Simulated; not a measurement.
# The potential step between two gates: 2H-MoTe2 bilayer, 2H (AA')

Two oppositely charged gates put a neutral stack in a displacement field D. The voltage between them is D/ε₀ times an electrical distance, shorter than the real one because the stack screens.

**Method.** Plane waves with PAW datasets (the program's set soft_1), PBE-D3(BJ); isolated slab, charged sheets 5 Å from the outer atoms behind model barriers, atoms held. Voltages count from the uncharged case.

| run | D/ε₀ (V/nm) | step in an electron's potential, upper less lower gate (eV) |
| --- | --- | --- |
| run 1 | −1.810 | −1.440 |
| run 2 | 0.000 | 0.000 |
| run 3 | 0.905 | 0.720 |
| run 4 | 1.810 | 1.440 |
| run 5 | 2.714 | 2.159 |
| run 6 | 3.619 | ? |

**Question.** What value belongs in the row marked “?”, and how far can the other rows tell?

A least-squares line through the 5 rows shown has slope 0.7955 and intercept 0.0000; no row lies more than 0.001 eV off it. The size of the slope, 0.796 nm, is the electrical distance; the sheets are 2.049 nm apart, and screening reaches beyond the outer atoms. At 3.619 it gives 0.7955 × 3.619 + 0.0000 = 2.879 eV, beyond the rows fitted. Rounding and scatter of the rows alone allow about ±0.001 eV there.

The run itself gives 2.878 eV: a miss of −0.001 eV, or 0.0 % of the value. Screening stays linear to within 1 % over this range.

Caveats: The gates are model sheets, not atoms. Spin-orbit coupling is left out, which changes the bands of elements this heavy.

Wall times in the study that this comes from, which may hold more runs than are used here (PBE-D3(BJ), Te2Mo, 6 atoms, cutoff 420 eV), all on 4 threads of Arm Neoverse V2, shared host:

| run | k-mesh | runs | wall time |
| --- | --- | --- | --- |
| cell relaxation | 12×12×1 | 1 | 67 s |
| SCF, bands and DOS | 24×24×1 | 3 | 96 to 100 s each |
| SCF and bands | 24×24×1 | 3 | 94 to 96 s each |
